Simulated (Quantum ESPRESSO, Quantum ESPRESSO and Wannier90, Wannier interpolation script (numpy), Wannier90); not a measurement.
# Spin Hall response of 1T HfTe2 monolayer

How well does 1T HfTe2 monolayer turn a charge current into a spin current?

Main program and level: Quantum ESPRESSO and Wannier90; PBE, plane waves, spinors with spin–orbit coupling; Wannier interpolation.

## Step 1: The starting structure

The cell holds 3 atoms: 1 Hf and 2 Te. Cell: a = 4.294 Å, b = 4.294 Å, c = 16.610 Å, α = 90.0°, β = 90.0°, γ = 120.0°. own sheet built from covalent radii, 13 A of vacuum; start for a relaxation. Vacuum lies along c.

 

## Step 2: Coarse relaxation

The built sheet is only a guess, so atoms and in-plane cell are relaxed first, cheaply: no spin–orbit coupling and a coarse mesh. The height of the cell is held.

relax.in

```
&control
  calculation = 'vc-relax', prefix = 'w', outdir = './tmp', pseudo_dir = './pseudo', forc_conv_thr = 2e-03, etot_conv_thr = 1e-5, nstep = 45
/
&system
  ibrav = 0, nat = 3, ntyp = 2
  ecutwfc = 72
  occupations = 'smearing', smearing = 'fd', degauss = 0.003675
/
&electrons
  conv_thr = 1e-09, mixing_beta = 0.4, electron_maxstep = 100
/
&ions
/
&cell
  cell_dofree = '2Dxy', press_conv_thr = 2.0
/
CELL_PARAMETERS angstrom
 4.2943600000 0.0000000000 0.0000000000
 -2.1471800000 3.7190250000 0.0000000000
 0.0000000000 0.0000000000 16.6100000000
ATOMIC_SPECIES
 Hf 1.0 Hf.upf
 Te 1.0 Te.upf
ATOMIC_POSITIONS crystal
 Hf 0.0000000000 0.0000000000 0.5000000000
 Te 0.3333333300 0.6666666700 0.6087318600
 Te 0.6666666700 0.3333333300 0.3912681400
K_POINTS automatic
 5 5 1 0 0 0
```

Launch:

```
$ OMP_NUM_THREADS=1 mpirun -n 4 pw.x -nk 4 -in relax.in > relax.out
```

The log of the run:

```text
[excerpt: banner, timings and solver notes left out]
Program PWSCF v.7.5 starts
     bravais-lattice index     =            0
     lattice parameter (alat)  =       8.1152  a.u.
     unit-cell volume          =    1790.1680 (a.u.)^3
     number of atoms/cell      =            3
     number of atomic types    =            2
     number of electrons       =        44.00
     number of Kohn-Sham states=           26
[...]
Called by electrons:
     Called by c_bands:
     Called by *egterg:
     Called by h_psi:
                                        0.00s GPU  (    1513 calls)
     General routines
     Parallel routines
=------------------------------------------------------------------------------=
   JOB DONE.
=------------------------------------------------------------------------------=
=------------------------------------------------------------------------------=
   JOB DONE.
=------------------------------------------------------------------------------=
[key lines of the parts left out:]
!    total energy              =    -532.43974414 Ry
the Fermi energy is     1.2543 ev
convergence has been achieved in  14 iterations
```

It took 4.1 min on 4 MPI ranks of Arm Neoverse V2, shared host; 16 min of CPU time.

Over 14 geometries the lattice constant goes from 4.294 to 3.962 Å and the thickness between the outer atoms from 3.61 to 3.56 Å; the total force ends at 0.0011 eV/Å.

## Step 3: Relaxation

A finer mesh and a tighter force limit carry the relaxation on; a new start also renews the basis for the changed cell.

relax.in

```
&control
  calculation = 'vc-relax', prefix = 'w', outdir = './tmp', pseudo_dir = './pseudo', forc_conv_thr = 4e-04, etot_conv_thr = 1e-5, nstep = 45
/
&system
  ibrav = 0, nat = 3, ntyp = 2
  ecutwfc = 72
  occupations = 'smearing', smearing = 'fd', degauss = 0.003675
/
&electrons
  conv_thr = 1e-09, mixing_beta = 0.4, electron_maxstep = 100
/
&ions
/
&cell
  cell_dofree = '2Dxy', press_conv_thr = 0.5
/
CELL_PARAMETERS angstrom
 3.9620344612 0.0000000000 0.0000000000
 -1.9810172306 3.4312224941 0.0000000000
 0.0000000000 0.0000000000 16.6100000000
ATOMIC_SPECIES
 Hf 1.0 Hf.upf
 Te 1.0 Te.upf
ATOMIC_POSITIONS crystal
 Hf -0.0000000000 -0.0000000000 0.5000000000
 Te 0.3333333333 0.6666666667 0.6073089900
 Te 0.6666666667 0.3333333333 0.3926910100
K_POINTS automatic
 7 7 1 0 0 0
```

The log of the run:

```text
[excerpt: banner, timings and solver notes left out]
[banner, memory and clock lines left out]
     bravais-lattice index     =            0
     lattice parameter (alat)  =       7.4872  a.u.
     unit-cell volume          =    1523.8189 (a.u.)^3
     number of atoms/cell      =            3
     number of atomic types    =            2
     number of electrons       =        44.00
     number of Kohn-Sham states=           26
[...]
total   stress  (Ry/bohr**3)                   (kbar)     P=        0.19
   0.00000177  -0.00000000   0.00000000            0.26       -0.00        0.00
  -0.00000000   0.00000177   0.00000000           -0.00        0.26        0.00
  -0.00000000  -0.00000000   0.00000043           -0.00       -0.00        0.06
     XML data file, charge density, pseudopotentials, collected wavefunctions
                                        0.00s GPU  (     762 calls)
                                        0.00s GPU  (     762 calls)
[key lines of the parts left out:]
!    total energy              =    -532.44259681 Ry
the Fermi energy is     1.1978 ev
convergence has been achieved in  15 iterations
```

Wall time 2 min (4 MPI ranks); 8.1 min of CPU time.

Over 8 geometries the lattice constant goes from 3.962 to 3.974 Å and the thickness between the outer atoms from 3.56 to 3.54 Å; the total force ends at 0.014 eV/Å.

## Step 4: SCF on spinors

Without spin–orbit coupling the spin Hall conductivity of a non-magnetic crystal vanishes, so the run uses two-component states. It also sets the energy scale for the windows of the Wannier step.

scf.in

```
&control
  calculation = 'scf', prefix = 'w', outdir = './tmp', pseudo_dir = './pseudo'
/
&system
  ibrav = 0, nat = 3, ntyp = 2
  ecutwfc = 68
  occupations = 'smearing', smearing = 'fd', degauss = 0.003675
  nbnd = 59
  noncolin = .true., lspinorb = .true.
/
&electrons
  conv_thr = 1e-09, mixing_beta = 0.4, mixing_mode = 'plain', electron_maxstep = 100
/
CELL_PARAMETERS angstrom
 3.97432349 0.00000000 0.00000000
 -1.98716175 3.44186511 0.00000000
 0.00000000 0.00000000 16.61000000
ATOMIC_SPECIES
 Hf 1.0 Hf.upf
 Te 1.0 Te.upf
ATOMIC_POSITIONS crystal
 Hf -0.00000000 -0.00000000 0.50000000
 Te 0.33333333 0.66666667 0.60668289
 Te 0.66666667 0.33333333 0.39331711
K_POINTS automatic
 6 6 1 0 0 0
```

Launch:

```
$ OMP_NUM_THREADS=1 mpirun -n 4 pw.x -nk 4 -in scf.in > scf.out
```

The log of the run:

```text
[excerpt: banner, timings and solver notes left out]
[banner, memory and clock lines left out]
     bravais-lattice index     =            0
     lattice parameter (alat)  =       7.5104  a.u.
     unit-cell volume          =    1533.2864 (a.u.)^3
     number of atoms/cell      =            3
     number of atomic types    =            2
     number of electrons       =        44.00
     number of Kohn-Sham states=           59
     kinetic-energy cutoff     =      68.0000  Ry
     charge density cutoff     =     272.0000  Ry
     scf convergence threshold =      1.0E-09
     mixing beta               =       0.4000
     number of iterations used =            8  plain     mixing
     Exchange-correlation= PBE
                           (   1   4   3   4   0   0   0)
     Non magnetic calculation with spin-orbit
     celldm(1)=   7.510383  celldm(2)=   0.000000  celldm(3)=   0.000000
     celldm(4)=   0.000000  celldm(5)=   0.000000  celldm(6)=   0.000000
     crystal axes: (cart. coord. in units of alat)
               a(1) = (   1.000000   0.000000   0.000000 )
               a(2) = (  -0.500000   0.866025   0.000000 )
               a(3) = (   0.000000   0.000000   4.179328 )
     reciprocal axes: (cart. coord. in units 2 pi/alat)
               b(1) = (  1.000000  0.577350 -0.000000 )
               b(2) = (  0.000000  1.154701  0.000000 )
               b(3) = (  0.000000 -0.000000  0.239273 )
     PseudoPot. # 1 for Hf read from file:
     ./pseudo/Hf.upf
     Pseudo is Norm-conserving + core correction, Zval = 12.0
     Generated using ONCVPSP code by D. R. Hamann
     PseudoPot. # 2 for Te read from file:
     ./pseudo/Te.upf
     Pseudo is Norm-conserving + core correction, Zval = 16.0
     Generated using ONCVPSP code by D. R. Hamann
     atomic species   valence    mass     pseudopotential
     Hf               12.00     1.00000     Hf( 1.00)
     Te               16.00     1.00000     Te( 1.00)
     12 Sym. Ops., with inversion, found
   Cartesian axes
     site n.     atom                  positions (alat units)
         1        Hf     tau(   1) = (   0.0000000   0.0000000   2.0896638  )
         2        Te     tau(   2) = (  -0.0000000   0.5773503   2.5355266  )
         3        Te     tau(   3) = (   0.5000000   0.2886751   1.6438011  )
     number of k points=     7  Fermi-Dirac smearing, width (Ry)=  0.0037
                       cart. coord. in units 2pi/alat
        k(    1) = (   0.0000000   0.0000000   0.0000000), wk =   0.0277778
[... cut ...]
   -35.9964 -35.9964 -35.9163 -35.9163 -34.5517 -34.5517 -34.5510 -34.5510
   -34.5411 -34.5411 -34.5368 -34.5368 -34.5276 -34.5276 -34.5265 -34.5265
   -28.2186 -28.2186 -28.1610 -28.1610  -9.4677  -9.4677  -9.2343  -9.2343
    -3.7956  -3.7956  -2.4911  -2.4911  -1.4164  -1.4164  -0.9524  -0.9524
    -0.7641  -0.7641   0.2311   0.2311   1.2348   1.2348   3.5292   3.5292
     3.7863   3.7863   4.7401   4.7401   5.5010   5.5010   5.5333   5.5333
     6.4018   6.4018   6.8389
          k = 0.1667 0.2887 0.0000 ( 14526 PWs)   bands (ev):
   -61.6369 -61.6369 -36.0300 -36.0300 -36.0141 -36.0141 -36.0055 -36.0055
   -35.9977 -35.9977 -35.9100 -35.9100 -34.5532 -34.5532 -34.5504 -34.5504
   -34.5418 -34.5418 -34.5379 -34.5379 -34.5287 -34.5287 -34.5262 -34.5262
   -28.1932 -28.1932 -28.1649 -28.1649  -9.9796  -9.9796  -9.4845  -9.4845
    -2.5915  -2.5915  -2.2252  -2.2252  -1.6526  -1.6526  -0.9038  -0.9038
    -0.5602  -0.5602   0.1815   0.1815   2.2326   2.2326   2.7238   2.7238
     3.6771   3.6771   4.3452   4.3452   5.0820   5.0820   6.3865   6.3865
     6.8400   6.8401   6.9596
          k = 0.1667 0.4811 0.0000 ( 14523 PWs)   bands (ev):
   -61.6363 -61.6363 -36.0322 -36.0322 -36.0134 -36.0134 -36.0016 -36.0016
   -35.9971 -35.9971 -35.9163 -35.9163 -34.5519 -34.5519 -34.5507 -34.5507
   -34.5417 -34.5417 -34.5360 -34.5360 -34.5282 -34.5282 -34.5261 -34.5261
   -28.2138 -28.2138 -28.1659 -28.1659  -9.4369  -9.4369  -9.2846  -9.2846
    -3.3479  -3.3479  -2.4493  -2.4493  -1.5124  -1.5124  -1.1944  -1.1944
    -1.0983  -1.0983  -0.4799  -0.4799   2.1802   2.1802   3.2541   3.2541
     3.6928   3.6928   4.5586   4.5586   5.4596   5.4596   6.0956   6.0956
     6.7905   6.7905   7.3407
          k = 0.3333 0.5774 0.0000 ( 14520 PWs)   bands (ev):
   -61.6361 -61.6361 -36.0327 -36.0327 -36.0135 -36.0135 -35.9996 -35.9996
   -35.9974 -35.9974 -35.9184 -35.9184 -34.5513 -34.5513 -34.5510 -34.5510
   -34.5420 -34.5420 -34.5348 -34.5348 -34.5284 -34.5284 -34.5259 -34.5259
   -28.2163 -28.2163 -28.1706 -28.1706  -9.2490  -9.2490  -9.2000  -9.2000
    -3.0446  -3.0446  -2.5507  -2.5507  -2.3440  -2.3440  -1.3439  -1.3439
    -0.9521  -0.9521  -0.9273  -0.9273   2.7311   2.7311   3.1589   3.1589
     3.4289   3.4289   5.0021   5.0021   5.0054   5.0054   5.9530   5.9530
     7.5464   7.5465   7.8090
     the Fermi energy is     1.2281 ev
!    total energy              =    -532.49314625 Ry
     estimated scf accuracy    <          5.5E-10 Ry
     smearing contrib. (-TS)   =      -0.00075738 Ry
     internal energy E=F+TS    =    -532.49238887 Ry
     The total energy is F=E-TS. E is the sum of the following terms:
     one-electron contribution =   -1372.89839418 Ry
     hartree contribution      =     686.51298304 Ry
     xc contribution           =    -126.99463310 Ry
     ewald contribution        =     280.88765538 Ry
     convergence has been achieved in  11 iterations
     XML data file, charge density, pseudopotentials, collected wavefunctions
                                        0.00s GPU  (     133 calls)
                                        0.00s GPU  (     133 calls)
```

Wall time 68 s (4 MPI ranks); 4.5 min of CPU time.

Read from the output:

```
Fermi energy : 1.228 eV
```

The run, held to time reversal, converged; its Fermi energy lies at 1.23 eV on this program's zero.

## Step 5: Reference path

A path that lies mostly off the mesh serves as the test of the interpolation.

bands.in

```
&control
  calculation = 'bands', prefix = 'w', outdir = './tmp', pseudo_dir = './pseudo', verbosity = 'low'
/
&system
  ibrav = 0, nat = 3, ntyp = 2
  ecutwfc = 68
  occupations = 'smearing', smearing = 'fd', degauss = 0.003675
  nbnd = 59
  noncolin = .true., lspinorb = .true.
/
&electrons
  conv_thr = 1e-09, mixing_beta = 0.4, mixing_mode = 'plain', electron_maxstep = 100, diago_full_acc = .true.
/
CELL_PARAMETERS angstrom
 3.97432349 0.00000000 0.00000000
 -1.98716175 3.44186511 0.00000000
 0.00000000 0.00000000 16.61000000
ATOMIC_SPECIES
 Hf 1.0 Hf.upf
 Te 1.0 Te.upf
ATOMIC_POSITIONS crystal
 Hf -0.00000000 -0.00000000 0.50000000
 Te 0.33333333 0.66666667 0.60668289
 Te 0.66666667 0.33333333 0.39331711
K_POINTS crystal_b
4
 0.00000000 0.00000000 0.00000000 10
 0.50000000 0.00000000 0.00000000 10
 0.33333333 0.33333333 0.00000000 10
 0.00000000 0.00000000 0.00000000 10
```

Launch:

```
$ OMP_NUM_THREADS=1 mpirun -n 4 pw.x -nk 4 -in bands.in > bands.out
```

The log of the run:

```text
[excerpt: banner, timings and solver notes left out]
[banner, memory and clock lines left out]
     bravais-lattice index     =            0
     lattice parameter (alat)  =       7.5104  a.u.
     unit-cell volume          =    1533.2864 (a.u.)^3
     number of atoms/cell      =            3
     number of atomic types    =            2
     number of electrons       =        44.00
     number of Kohn-Sham states=           59
     kinetic-energy cutoff     =      68.0000  Ry
     charge density cutoff     =     272.0000  Ry
     Exchange-correlation= PBE
[...]
-35.9977 -35.9977 -35.9006 -35.9006 -34.5544 -34.5544 -34.5499 -34.5499
   -34.5425 -34.5425 -34.5419 -34.5419 -34.5299 -34.5299 -34.5264 -34.5264
   -28.1690 -28.1690 -28.1531 -28.1531 -10.7147 -10.7147  -9.7289  -9.7289
    -3.2644  -3.2644  -0.9848  -0.9848  -0.7340  -0.7340  -0.3733  -0.3733
     1.2537   1.2537   1.8781   1.8781   2.0124   2.0124   2.1526   2.1526
     2.3671   2.3671   4.9342   4.9342   5.1665   5.1665   5.4733   5.4733
     5.6596   5.6596   5.9426
     XML data file, pseudopotentials, collected wavefunctions
                                        0.00s GPU  (     519 calls)
                                        0.00s GPU  (     519 calls)
```

It took 3.1 min on 4 MPI ranks.

## Step 6: States on the Wannier mesh

This interface needs every point of a uniform mesh, without symmetry, and many empty states for the outer window.

nscf.in

```
&control
  calculation = 'nscf', prefix = 'w', outdir = './tmp', pseudo_dir = './pseudo', verbosity = 'low'
/
&system
  ibrav = 0, nat = 3, ntyp = 2
  ecutwfc = 68
  occupations = 'smearing', smearing = 'fd', degauss = 0.003675
  nbnd = 122
  noncolin = .true., lspinorb = .true.
  nosym = .true., noinv = .true.
/
&electrons
  conv_thr = 1e-09, mixing_beta = 0.4, mixing_mode = 'plain', electron_maxstep = 100, diago_full_acc = .true.
/
CELL_PARAMETERS angstrom
 3.97432349 0.00000000 0.00000000
 -1.98716175 3.44186511 0.00000000
 0.00000000 0.00000000 16.61000000
ATOMIC_SPECIES
 Hf 1.0 Hf.upf
 Te 1.0 Te.upf
ATOMIC_POSITIONS crystal
 Hf -0.00000000 -0.00000000 0.50000000
 Te 0.33333333 0.66666667 0.60668289
 Te 0.66666667 0.33333333 0.39331711
K_POINTS crystal
16
 0.0000000000 0.0000000000 0.0000000000 0.06250000
 0.0000000000 0.2500000000 0.0000000000 0.06250000
 0.0000000000 0.5000000000 0.0000000000 0.06250000
 ... (the rest of the uniform mesh)
```

Launch:

```
$ OMP_NUM_THREADS=1 mpirun -n 4 pw.x -nk 4 -in nscf.in > nscf.out
```

The log of the run:

```text
[excerpt: banner, timings and solver notes left out]
[banner, memory and clock lines left out]
     bravais-lattice index     =            0
     lattice parameter (alat)  =       7.5104  a.u.
     unit-cell volume          =    1533.2864 (a.u.)^3
     number of atoms/cell      =            3
     number of atomic types    =            2
     number of electrons       =        44.00
     number of Kohn-Sham states=          122
     kinetic-energy cutoff     =      68.0000  Ry
     charge density cutoff     =     272.0000  Ry
[...]
12.6397  12.6397  13.3319  13.3319  14.4888  14.4888  14.9959  14.9959
    15.1114  15.1114  15.3624  15.3624  15.3884  15.3884  16.0954  16.0954
    16.1959  16.1959  16.3212  16.3212  16.9615  16.9615  17.4443  17.4443
    17.7071  17.7071  17.8737  17.8737  18.0243  18.0243  18.5114  18.5114
    19.2895  19.2895
     the Fermi energy is     1.2392 ev
     (compare with:     1.2281 eV, computed in scf)
     XML data file, pseudopotentials, collected wavefunctions
                                        0.00s GPU  (     324 calls)
                                        0.00s GPU  (     324 calls)
```

It took 5.2 min on 4 MPI ranks; 21 min of CPU time.

## Step 7: The interface to Wannier90

Overlaps between neighbouring points give spreads and the position operator; the spin matrices serve the spin current.

pw2wan.in

```
&inputpp
  outdir = './tmp', prefix = 'w', seedname = 'w'
  write_mmn = .true., write_amn = .true., write_spn = .true., spn_formatted = .true.
/
```

Launch:

```
$ OMP_NUM_THREADS=1 mpirun -n 4 pw2wannier90.x -in pw2wan.in > pw2wannier90.out
```

The log of the run:

```text
[excerpt: banner, timings and solver notes left out]
[banner, memory and clock lines left out]
     Reading nscf_save data
     ./tmp/w.save/
     IMPORTANT: XC functional enforced from input :
     Exchange-correlation= PBE
                           (   1   4   3   4   0   0   0)
     Any further DFT definition will be discarded
     Please, verify this is what you really want
     Reading collected, re-writing distributed wavefunctions
      Spin CASE ( non-collinear )
  Wannier mode is: standalone
  -----------------
  *** Reading nnkp
  -----------------
[...]
0.000000    0.000000    2.089664  2  1  1    1.000000
[... cut ...]
  *** Compute  A projections
  Number of local k points =       16
  AMN calculated
  ---------------
  *** Compute  M
  ---------------
  Number of local k points =       16
  MMN calculated
  ------------------
  *** Compute  Spin
  ------------------
  Number of local k points =       16
  SPIN calculated
  *** Orbital terms are not computed
  *** SHC terms are not computed
  ----------------
  *** Write bands
  ----------------
  *** Plot info is not printed
  *** Parity info is not printed
  ------------
  *** Stop pp
  ------------
     Internal routines:
     Internal routines:
```

It took 33 s on 4 MPI ranks; 2.2 min of CPU time.

(Continued in part 2 of 3.)

[Logs and program files are shortened in this print: banners, set-up blocks, solver, clock and traceback lines can be left out without a mark of their own.]

[Logs are printed without paths, hosts, clocks, repeated set-up lines and the standing remarks that a program may print on its own settings, such as how far it seeks lower states.]

[Hosts, paths, dates, database ids (printed as entryN), source tags and the programs' standing remarks are cut or masked in the printed files.]

[Where a cell is said to come from a database of computed structures, the database is the Materials Project.]

[Lattice constants of own cells that a recipe calls measured were typed without a cited source.]
